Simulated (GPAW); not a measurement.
# Work function of 2H-MoSTe monolayer at several levels, part 2 of 2

Wanted: work functions and dipole of 2H-MoSTe monolayer, with the cost of each level. Where a layer proves gapped, the work function hangs on where the smearing puts the Fermi level, and the band edges take its place.

GPAW 26.7.0; GPAW, PAW setups; layer in a repeated cell with vacuum, relaxation of atoms and in-plane cell (the session's first sound run).

So far, upper work function (eV): step 3 (the slab's potential, PBE, GPAW) 5.37; step 4 (OptPBE vdW: xc = "optPBE-vdW", GPAW, PAW setups, GPAW) 5.62; step 5 (self-consistent run: xc = "RPBE") 5.28; step 6 (self-consistent run: xc = "vdW-DF2", GPAW, PAW setups, GPAW) 5.77; step 7 (self-consistent run: xc = "revPBE") 5.28.

**8. Self-consistent run: xc = "LDA"**

Level of this step: GPAW, PAW setups; slab in vacuum (GPAW).

The same geometry under LDA, to see how far the functional moves the levels against the vacuum.

Input file run.py:

```python
import json
import numpy as np
from ase import Atoms
from gpaw import GPAW, PW

slab = Atoms(
    ['Te', 'Mo', 'S'],
    positions=[
        [0.00000, 1.94141, 8.00000],
        [-0.00000, 0.00000, 9.89988],
        [0.00000, 1.94141, 11.37313]],
    cell=[[3.36262, -0.0, 0.0], [-1.68131, 2.91212, 0.0], [0.0, 0.0, 19.3731]],
    pbc=[True, True, False])

slab.calc = GPAW(mode=PW(400), xc='LDA', kpts={'size': (9, 9, 1), 'gamma': True},
                 occupations={'name': 'fermi-dirac', 'width': 0.05}, nbands='160%',
                 convergence={'density': 1e-05}, maxiter=200,
                 poissonsolver={'dipolelayer': 'xy'},
                 symmetry={'tolerance': 1e-3}, txt='slab.txt')
result = {}
energy = slab.get_potential_energy()
fermi = slab.calc.get_fermi_level()
v = slab.calc.get_electrostatic_potential().mean((0, 1)) - fermi
n = slab.calc.get_pseudo_density().mean((0, 1))
L = slab.cell[2, 2]
z = np.arange(len(v)) * L / len(v)
low, high = slab.positions[:, 2].min(), slab.positions[:, 2].max()
below, above = np.interp([low - 5.8, high + 5.8], z, v)
slopes = [np.interp(x, z, np.gradient(v, z)) for x in (low - 5.8, high + 5.8)]
eps = np.array([[slab.calc.get_eigenvalues(k, s) for k in range(len(slab.calc.get_ibz_k_points()))]
                for s in range(slab.calc.get_number_of_spins())]) - fermi
top, bottom = eps[eps < 0].max(), eps[eps > 0].min()
dipole = slab.get_dipole_moment()[2]
print(f'energy {energy:.4f} eV, Fermi level {fermi:.4f} eV, dipole {dipole:.5f} e A')
print(f'potential 5.8 A off the faces, from the Fermi level: lower {below:.4f} eV, upper {above:.4f} eV')
print(f'slope of the potential there: lower {slopes[0]:.5f}, upper {slopes[1]:.5f} eV/A')
print(f'nearest levels on the mesh: {top:.4f} and {bottom:.4f} eV')
print('magnetic moment', round(slab.get_magnetic_moment(), 3))
result.update(energy=energy, fermi=fermi, dipole=dipole, below=below, above=above, slopes=slopes, edges=[top, bottom],
              z=z.tolist(), v=v.tolist(), n=n.tolist(), positions=slab.positions.tolist(),
              forces=slab.get_forces(apply_constraint=False).tolist(), moments=slab.get_magnetic_moments().tolist())
json.dump(result, open('result.json', 'w'))
```

Command:

```
> OMP_NUM_THREADS=1 OPENBLAS_NUM_THREADS=1 python run.py
```

The log of the run:

```text
energy -22.5992 eV, Fermi level -0.4386 eV, dipole -0.07676 e A
potential 5.8 A off the faces, from the Fermi level: lower 4.1811 eV, upper 5.5942 eV
slope of the potential there: lower 0.00002, upper -0.00003 eV/A
nearest levels on the mesh: -0.4962 and 0.5025 eV
magnetic moment 0.0
```

It took 15 s on 1 thread of Arm Neoverse V1, shared host; peak memory 0.18 GiB.

Numbers from this step:

```
dipole along the normal                    : -0.07676 e·Å
levels nearest the Fermi level on the mesh : -0.4962, 0.5025 eV from the Fermi level
upper work function                        : 5.594 eV
lower work function                        : 4.181 eV
upper ionisation energy                    : 6.090 eV
```

The highest filled level lies 0.496 eV under the Fermi level, so the ionisation energy from the upper face is 5.594 + 0.496 = 6.090 eV, against 5.871 eV in the base run.

**9. Real-space grid: mode = "fd"**

A real-space grid is a second complete basis, so it checks the plane-wave result.

Edit run.py of step 8 so:

```diff
@@ -3,3 +3,3 @@
 from ase import Atoms
-from gpaw import GPAW, PW
+from gpaw import GPAW
 
@@ -14,3 +14,3 @@
 
-slab.calc = GPAW(mode=PW(400), xc='LDA', kpts={'size': (9, 9, 1), 'gamma': True},
+slab.calc = GPAW(mode='fd', h=0.18, xc='PBE', kpts={'size': (9, 9, 1), 'gamma': True},
                  occupations={'name': 'fermi-dirac', 'width': 0.05}, nbands='160%',
```

The log of the run:

```text
energy -20.0895 eV, Fermi level -4.6387 eV, dipole -0.07902 e A
potential 5.8 A off the faces, from the Fermi level: lower 3.9087 eV, upper 5.3687 eV
slope of the potential there: lower -0.00002, upper 0.00001 eV/A
nearest levels on the mesh: -0.5017 and 0.5096 eV
magnetic moment 0.0
```

The job ended after 56 s (1 thread; peak memory 0.36 GiB).

Numbers from this step:

```
dipole along the normal                    : -0.07902 e·Å
levels nearest the Fermi level on the mesh : -0.5017, 0.5096 eV from the Fermi level
upper work function                        : 5.369 eV
lower work function                        : 3.909 eV
upper ionisation energy                    : 5.870 eV
```

Electrostatic potential energy of an electron (without an applied field's), less the Fermi level, planar mean against z:

z (Å), electrostatic potential energy of an electron (without an applied field's), less the Fermi level, planar mean (eV) and a bar from the least value:
```
      0.0        4.6 #############################
      0.5        3.9 #############################
      1.0        3.9 #############################
      1.5        3.9 #############################
      2.0        3.9 #############################
      2.5        3.9 #############################
      3.0        3.9 #############################
      3.5        3.9 #############################
      4.0        3.9 #############################
      4.5        3.9 #############################
      5.0        3.9 ############################
      5.5        3.8 ############################
      6.0        3.6 ############################
      6.5        2.8 ###########################
      7.0       -0.5 ########################
      7.5      -11.4 #############
      8.0      -24.1 
      8.5      -12.0 ############
      9.0       -4.7 ####################
      9.5      -12.8 ###########
     10.0      -19.5 #####
     10.5       -8.4 ################
     11.0       -9.8 ###############
     11.5      -15.0 #########
     12.0       -0.9 ########################
     12.5        4.0 #############################
     13.0        5.1 ##############################
     13.5        5.3 ##############################
     14.0        5.4 ##############################
     14.5        5.4 ##############################
     15.0        5.4 ##############################
     15.5        5.4 ##############################
     16.0        5.4 ##############################
     16.5        5.4 ##############################
     17.0        5.4 ##############################
     17.5        5.4 ##############################
     18.0        5.4 ##############################
     18.5        5.4 ##############################
     19.0        5.4 ##############################
```

The highest filled level lies 0.502 eV under the Fermi level, so the ionisation energy from the upper face is 5.369 + 0.502 = 5.870 eV, against 5.871 eV in the base run.

**10. Atomic orbitals: mode = "lcao"**

Atom-centred orbitals end a few angstrom from the surface, which tests how much the density's tail matters.

Edit run.py of step 9 so:

```diff
@@ -14,4 +14,4 @@
 
-slab.calc = GPAW(mode='fd', h=0.18, xc='PBE', kpts={'size': (9, 9, 1), 'gamma': True},
-                 occupations={'name': 'fermi-dirac', 'width': 0.05}, nbands='160%',
+slab.calc = GPAW(mode='lcao', basis='dzp', h=0.18, xc='PBE', kpts={'size': (9, 9, 1), 'gamma': True},
+                 occupations={'name': 'fermi-dirac', 'width': 0.05}, nbands='120%',
                  convergence={'density': 1e-05}, maxiter=200,
```

The log of the run:

```text
energy -18.8039 eV, Fermi level -4.6189 eV, dipole -0.08376 e A
potential 5.8 A off the faces, from the Fermi level: lower 3.8451 eV, upper 5.3927 eV
slope of the potential there: lower 0.00000, upper 0.00000 eV/A
nearest levels on the mesh: -0.4511 and 0.4695 eV
magnetic moment 0.0
```

Wall time 68 s (1 thread); peak memory 0.27 GiB.

This step gave:

| Item | Value |
| --- | --- |
| dipole along the normal | -0.08376 e·Å |
| levels nearest the Fermi level on the mesh | -0.4511, 0.4695 eV from the Fermi level |
| upper work function | 5.393 eV |
| lower work function | 3.845 eV |
| upper ionisation energy | 5.844 eV |

Table of electrostatic potential energy of an electron (without an applied field's), less the Fermi level, planar mean by z:

z (Å), electrostatic potential energy of an electron (without an applied field's), less the Fermi level, planar mean (eV) and a bar from the least value:
```
      0.0        4.6 #############################
      0.5        3.8 ############################
      1.0        3.8 ############################
      1.5        3.8 ############################
      2.0        3.8 ############################
      2.5        3.8 ############################
      3.0        3.8 ############################
      3.5        3.8 ############################
      4.0        3.8 ############################
      4.5        3.8 ############################
      5.0        3.8 ############################
      5.5        3.8 ############################
      6.0        3.7 ############################
      6.5        2.9 ###########################
      7.0       -0.5 ########################
      7.5      -11.5 #############
      8.0      -24.3 
      8.5      -12.3 ############
      9.0       -5.0 ###################
      9.5      -13.0 ###########
     10.0      -19.6 #####
     10.5       -8.5 ################
     11.0       -9.8 ###############
     11.5      -15.0 #########
     12.0       -0.9 ########################
     12.5        4.1 #############################
     13.0        5.1 ##############################
     13.5        5.3 ##############################
     14.0        5.4 ##############################
     14.5        5.4 ##############################
     15.0        5.4 ##############################
     15.5        5.4 ##############################
     16.0        5.4 ##############################
     16.5        5.4 ##############################
     17.0        5.4 ##############################
     17.5        5.4 ##############################
     18.0        5.4 ##############################
     18.5        5.4 ##############################
     19.0        5.4 ##############################
```

The highest filled level lies 0.451 eV under the Fermi level, so the ionisation energy from the upper face is 5.393 + 0.451 = 5.844 eV, against 5.871 eV in the base run.

**11. All levels side by side**

Times are for 1 thread of Arm Neoverse V1, shared host. The series side by side:

```csv
no.,run,upper ionisation energy (eV),time,memory (GiB)
1,pw,5.871,16 s,0.18
2,optPBE vdW,6.128,23 s,0.3
3,RPBE,5.790,15 s,0.18
4,vdW DF2,6.286,24 s,0.3
5,revPBE,5.778,15 s,0.18
6,LDA,6.090,15 s,0.18
7,fd,5.870,56 s,0.36
8,lcao,5.844,68 s,0.27
```

**12. Side by side**

Results and costs are gathered.

This step: comparison of work functions, dipole and cost (GPAW 26.7.0).

Ladder, by row:

```csv
step,code,"work function, upper (eV)","work function, lower (eV)",dipole (e Å),wall time (s),peak memory (GiB),threads
pw,GPAW,5.368,3.906,-0.07943,15.52,0.18,1
optPBE-vdW,GPAW,5.62,4.123,-0.08129,23.46,0.3,1
RPBE,GPAW,5.284,3.798,-0.08073,15.48,0.18,1
vdW-DF2,GPAW,5.768,4.227,-0.08369,24.43,0.3,1
revPBE,GPAW,5.276,3.801,-0.08009,15.43,0.18,1
LDA,GPAW,5.594,4.181,-0.07676,14.67,0.18,1
fd,GPAW,5.369,3.909,-0.07902,56.17,0.36,1
lcao,GPAW,5.393,3.845,-0.08376,68.35,0.27,1
```

**13. A changed run**

One more run, with changed settings.

This step: GPAW, PAW setups; slab in vacuum (GPAW 26.7.0).

Edit run.py of step 10 so:

```diff
@@ -3,3 +3,4 @@
 from ase import Atoms
-from gpaw import GPAW
+from gpaw import GPAW, PW
+from gpaw.external import ConstantElectricField
 
@@ -12,8 +13,8 @@
     cell=[[3.36262, -0.0, 0.0], [-1.68131, 2.91212, 0.0], [0.0, 0.0, 19.3731]],
-    pbc=[True, True, False])
+    pbc=[True, True, True])
 
-slab.calc = GPAW(mode='lcao', basis='dzp', h=0.18, xc='PBE', kpts={'size': (9, 9, 1), 'gamma': True},
-                 occupations={'name': 'fermi-dirac', 'width': 0.05}, nbands='120%',
-                 convergence={'density': 1e-05}, maxiter=200,
-                 poissonsolver={'dipolelayer': 'xy'},
+slab.calc = GPAW(mode=PW(400), xc='PBE', kpts={'size': (9, 9, 1), 'gamma': True},
+                 occupations={'name': 'fermi-dirac', 'width': 0.05}, nbands='160%',
+                 convergence={'density': 1e-05}, maxiter=75,
+                 external=ConstantElectricField(0.1, [0, 0, 1]),
                  symmetry={'tolerance': 1e-3}, txt='slab.txt')
```

The log of the run:

```text
energy -20.0760 eV, Fermi level -0.1852 eV, dipole -0.06843 e A
potential 5.8 A off the faces, from the Fermi level: lower 4.4990 eV, upper 4.7862 eV
slope of the potential there: lower -0.06526, upper -0.06530 eV/A
nearest levels on the mesh: -0.4999 and 0.5089 eV
magnetic moment 0.0
```

It took 43 s on 1 thread; peak memory 0.25 GiB.

The run finished. A setting was moved off its sound value on purpose, so it serves as a test and not as the result.

The fault put into the input: a field without a dipole layer in a repeating cell (field = 0.1, dipole = false and pbc_z = true).

The two runs compared:

```csv
quantity,this run,sound run,difference
dipole along the normal (e·Å),-0.068432,-0.079428,0.0110
```

One result that differs is the dipole along the normal, -0.0684 e·Å against -0.0794 e·Å.

**14. Summary of results**

```yaml
work_function_upper_and_lower_face_fermi_level_placed_in_the_gap_by_the_smearing: 5.368 and 3.906 eV
ionisation_energy_from_the_upper_face_highest_filled_level_on_the_mesh: 5.87 eV
electron_affinity_from_the_upper_face_lowest_empty_kohn_sham_level_on_the_mesh: 4.86 eV
dipole_along_the_normal: -0.0794 e Å
```

In words: With plane waves and PBE the ionisation energy from the upper face is 5.87 eV and the Kohn-Sham electron affinity 4.86 eV. The two faces differ by 1.5 eV, the step that the slab's dipole makes (e p/(ε0 A) gives 1.5 eV), so the dipole layer is needed. The levels nearest the Fermi level on the mesh lie 1.01 eV apart, so the slab is gapped there: the smearing puts the Fermi level inside the gap, and from either face the ionisation energy is the work function plus 0.50 eV. Both are Kohn-Sham levels on the mesh, and semilocal gaps are too small, so the affinity tends to come out too large and the ionisation energy too small. Work functions of a gapped slab move with the place of the Fermi level in the gap; over the runs without a planted fault the highest filled level on the mesh lies 5.78 (revPBE) to 6.29 eV (vdW-DF2) under the upper vacuum level. With elements this heavy, spin-orbit coupling can move band edges by tenths of an eV. The relaxation of atoms and cell ran in a fully periodic cell without the dipole layer, so the atoms of this polar layer felt a small spurious field. The layer's cell and atoms come from the relaxation; spin-orbit coupling and temperature are left out.

[Logs are printed without paths, hosts, clocks, repeated set-up lines and the standing remarks that a program may print on its own settings, such as how far it seeks lower states.]

[Hosts, paths, dates, database ids (printed as entryN), source tags and the programs' standing remarks are cut or masked in the printed files.]
